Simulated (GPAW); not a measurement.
# Quasiparticle gap of ZnBr2 (1T monolayer) in GPAW, part 2 of 2

How does a plane-wave GW calculation on ZnBr2 (1T monolayer) run from the first input to the gap?

GPAW 26.7.0; LDA and many-body steps on it, plane waves. Known limits of the many-body steps: not at the basis limit; no spin-orbit coupling.

So far. Step 3 (Ground state): The gap is indirect, with the least direct gap 0.21 eV higher. Step 4 (Empty states on the mesh, 9×9×1 mesh, 270 bands): On this mesh the gap is 3.460 eV.

## (5) Screening and self-energy, 9×9×1 mesh, 120 bands, screening to 48 eV

Now the one-shot GW correction: screening in the RPA, then the self-energy of the levels asked for.

This step: G0W0 on LDA, plane waves, PAW.

Contents of run.py:

```python
import json
import numpy as np
from gpaw.mpi import world
from gpaw.response.g0w0 import G0W0

gw = G0W0('full.gpw',
    filename='gw',
    kpts=[0, 1, 9],
    bands=(11, 15),
    ecut=48,
    nbands=120,
    truncation='2D',
    integrate_gamma='sphere',
    q0_correction=True,
    frequencies={'type': 'nonlinear', 'domega0': 0.15, 'omega2': 15.0},
    eta=0.1,
    nblocksmax=True)
gw.calculate()
res = {mode: {k: v for k, v in r.items() if k != 'sigma_eskwn'}
       for mode, r in gw.all_results.items()}

if world.rank == 0:
    with open('result.json', 'w') as f:
        json.dump(res, f, default=lambda x: x.tolist())
```

On the command line:

```
mpirun -n 8 gpaw python run.py
```

Numbers of over 12 decimals in the logs are rounded to 6 here.

What it wrote:

```text
Using integrator: PointIntegrator
NonLinearFrequencyDescriptor(from 0.000 to 63.793 eV, 155 points)
Nonperiodic BCs:  [False False  True]
Using integrator: PointIntegrator
NonLinearFrequencyDescriptor(from 0.000 to 63.793 eV, 155 points)
Nonperiodic BCs:  [False False  True]
Applying analytical 2D correction to W:
    Evaluating Gamma point contribution to W on a 17x17x1 grid
  ___  _ _ _
 |   || | | |
 | | || | | |
 |__ ||_____|
 |___|

BZ k-points: Symmetries present (total): 12

  [... matrices ...]
81 k-points: 9 x 9 x 1 Monkhorst-Pack grid
12 k-points in the irreducible part of the Brillouin zone
       k-points in crystal coordinates                weights
   0:     0.00000000    0.00000000    0.00000000          1/81
   1:     0.11111111    0.00000000    0.00000000          6/81
   2:     0.22222222   -0.11111111    0.00000000          6/81
   3:     0.22222222    0.00000000    0.00000000          6/81
   4:     0.33333333   -0.11111111    0.00000000         12/81
   5:     0.33333333    0.00000000    0.00000000          6/81
   6:     0.33333333    0.33333333    0.00000000          2/81
   7:     0.44444444   -0.22222222    0.00000000          6/81
   8:     0.44444444   -0.11111111    0.00000000         12/81
   9:     0.44444444    0.00000000    0.00000000          6/81
          ...
  11:     0.44444444    0.44444444    0.00000000          6/81

Distributing spins, k-points and bands (1 x 3 x 4) over 1 process
Number of blocks: 8

Quasi particle states:
k-points (IBZ indices): [0, 1, 9]
Band range: (11, 15)
  [... matrices ...]
Computational parameters:
Plane wave cut-off: 48 eV
Number of bands: 120
Coulomb cutoff: 2D
Broadening: 0.1 eV

fxc modes: GW
Kernel: RPA
Using full-frequency real axis integration
Summing all q:

Calculating screened Coulomb potential
2D Coulomb truncation
NonLinearFrequencyDescriptor(from 0.000 to 63.793 eV, 155 points)
Removing empty qpoint cache files...

Calculating chi0 body with:
    Ground state adapter containing:
    Number of spins: 1
    Number of kpoints: 81
    Number of irreducible kpoints: 12
    Number of completely occupied states: 13
    Number of partially occupied states: 13
    Occupied states memory: 6.998291015625 M / cpu

    Linear response parametrization:
    q_c: [0.0, 0.0, 0.0]
    Number of frequency points: 155
    Planewave cutoff: 48.0
    Number of bands: 120
    Number of planewaves: 111
    Broadening (eta): 0.1
    comm.size: 8
    kncomm.size: 1
    blockcomm.size: 8

    Memory estimate of potentially large arrays:
        chi0_wGG: 3.642569 M / cpu
Integrating chi0 body.

Symmetries of q_c:
    Direct symmetries (Uq -> q): 12
    Indirect symmetries (TUq -> q): 0
In total 12 allowed symmetries.

  [... matrices ...]
12 groups of equivalent kpoints. 85.185185% reduction.

Integral kind: spectral function
Integrating chi0 head and wings.

Symmetries of q_c:
    Direct symmetries (Uq -> q): 12
    Indirect symmetries (TUq -> q): 0
In total 12 allowed symmetries.

  [... matrices ...]
12 groups of equivalent kpoints. 85.185185% reduction.

Integral kind: spectral function wings

Calculating chi0 body with:
    Ground state adapter containing:
    Number of spins: 1
    Number of kpoints: 81
    Number of irreducible kpoints: 12
    Number of completely occupied states: 13
    Number of partially occupied states: 13
[... the further q-points ...]

Results:
f:      Occupation numbers
eps:     KS-eigenvalues [eV]
vxc:     KS vxc [eV]
exx:     Exact exchange [eV]
sigma:   Self-energies [eV]
dsigma:  Self-energy derivatives
Z:       Renormalization factors
qp:      QP-energies [eV]

k-point 0 (0): (0.000, 0.000, 0.000)                GW
band       f     eps     vxc     exx   sigma  dsigma       Z      qp
                                                                   GW
  11   1.000  -2.969 -19.812 -23.297   2.298  -0.263   0.792  -3.909
  12   1.000  -2.969 -19.812 -23.297   2.298  -0.263   0.792  -3.909
  13   0.000   0.700 -13.916  -9.338  -2.537  -0.200   0.833   2.400
  14   0.000   2.404 -11.659  -6.851  -2.956  -0.205   0.830   3.940

k-point 1 (1): (0.111, 0.000, 0.000)                GW
band       f     eps     vxc     exx   sigma  dsigma       Z      qp
                                                                   GW
  11   1.000  -3.418 -18.703 -22.170   2.267  -0.265   0.790  -4.367
  12   1.000  -2.952 -19.330 -22.709   2.255  -0.260   0.794  -3.844
  13   0.000   1.202 -14.735 -10.030  -2.530  -0.212   0.825   2.996
  14   0.000   3.000 -11.883  -7.060  -2.941  -0.206   0.829   4.560

k-point 2 (9): (0.444, 0.000, 0.000)                GW
band       f     eps     vxc     exx   sigma  dsigma       Z      qp
                                                                   GW
  11   1.000  -3.521 -18.728 -22.591   2.444  -0.270   0.788  -4.639
  12   1.000  -3.190 -19.394 -22.989   2.344  -0.265   0.791  -4.179
  13   0.000   0.509 -14.243  -9.499  -2.538  -0.217   0.822   2.322
  14   0.000   3.232 -11.308  -6.513  -2.937  -0.207   0.828   4.772
```

The job ended after 5.9 min (8 MPI ranks of Intel Xeon Platinum 8375C at 2.90GHz (Ice Lake), shared host; peak memory 3.8 GiB).

This step gave:

* G0W0 gap on the points computed: 6.166 eV
* least direct G0W0 gap on the computed points: 6.310 eV
* Z at the valence top: 0.7936
* Z at the conduction bottom: 0.8219
* starting gap on the mesh: 3.460 eV
* k of the valence top: 0.1111, 0, 0
* k of the conduction bottom: 0.4444, 0, 0

The gap on the mesh goes from 3.46 eV to 6.17 eV, a correction of +2.71 eV.

Limits: finite bands, cutoff and mesh; no spin-orbit coupling. v1 is the top filled band, c1 the lowest empty one. Levels before and after the correction, in eV, zero at the valence-band top of each column:

|  | conduction bottom | valence top |
| --- | --- | --- |
| Kohn-Sham | 3.46 | 0.00 |
| G0W0 | 6.17 | 0.00 |

|  | level | energy (eV) |
| --- | --- | --- |
| Kohn-Sham | (0.111 0 0) v2 | -0.466 |
| Kohn-Sham | (0.111 0 0) v1 | 0.000 |
| Kohn-Sham | (0.111 0 0) c1 | 4.154 |
| Kohn-Sham | (0.111 0 0) c2 | 5.952 |
| Kohn-Sham | (0.444 0 0) v2 | -0.570 |
| Kohn-Sham | (0.444 0 0) v1 | -0.239 |
| Kohn-Sham | (0.444 0 0) c1 | 3.460 |
| Kohn-Sham | (0.444 0 0) c2 | 6.184 |
| G0W0 | (0.111 0 0) v2 | -0.523 |
| G0W0 | (0.111 0 0) v1 | 0.000 |
| G0W0 | (0.111 0 0) c1 | 6.840 |
| G0W0 | (0.111 0 0) c2 | 8.404 |
| G0W0 | (0.444 0 0) v2 | -0.795 |
| G0W0 | (0.444 0 0) v1 | -0.335 |
| G0W0 | (0.444 0 0) c1 | 6.166 |
| G0W0 | (0.444 0 0) c2 | 8.616 |

## (6) Where the time went

Times are wall times on 8 MPI ranks of Intel Xeon Platinum 8375C at 2.90GHz (Ice Lake), shared host, good to a factor of about two.

| step | time | share | memory (GiB) |
| --- | --- | --- | --- |
| relaxation | 68 s | 12 % | 1.9 |
| ground state | 12 s | 2 % | 1.4 |
| empty states on the mesh | 2.7 min | 27 % | 2.2 |
| screening and self-energy | 5.9 min | 60 % | 3.8 |

## (7) Results

* LDA gap: 3.46 eV, indirect
* G0W0 gap on the mesh: 6.17 eV
* GW settings: 9×9×1 mesh, 120 bands, screening to 48 eV, full frequency, Hilbert transform
* known limits: not at the basis limit; no spin-orbit coupling

What this shows: G0W0 moves the gap on the mesh from 3.46 eV to 6.17 eV (+2.71 eV), with Z of 0.79 and 0.82 at the edges. Only 3 of the mesh's irreducible points were corrected, so a valley elsewhere could overtake. The dearest step here is «screening and self-energy». Bands and cutoff are finite, so the gap is not at the basis limit. The miss can reach some tenths of an eV and take either sign; the mesh is an error of its own. These stock PAW sets were not made for GW; the filled d or f shell of Br lies in the frozen core, which bears on start and correction. In the G0W0 run levels were corrected at 3 k points alone, so a gap called «on the mesh» is the least over those, and an edge elsewhere would be missed. The many-body steps are scalar-relativistic: spin-orbit coupling is not in them.

[Paths, hosts, dates, memory and timing lines, banners, echoed tables and standing remarks are left out of the program output.]

[Logs are printed without paths, hosts, clocks, repeated set-up lines and the standing remarks that a program may print on its own settings, such as how far it seeks lower states.]

[Runs of the session that timed out or met a known fault of the program may be left out.]

[Hosts, paths, dates, database ids (printed as entryN), source tags and the programs' standing remarks are cut or masked in the printed files.]
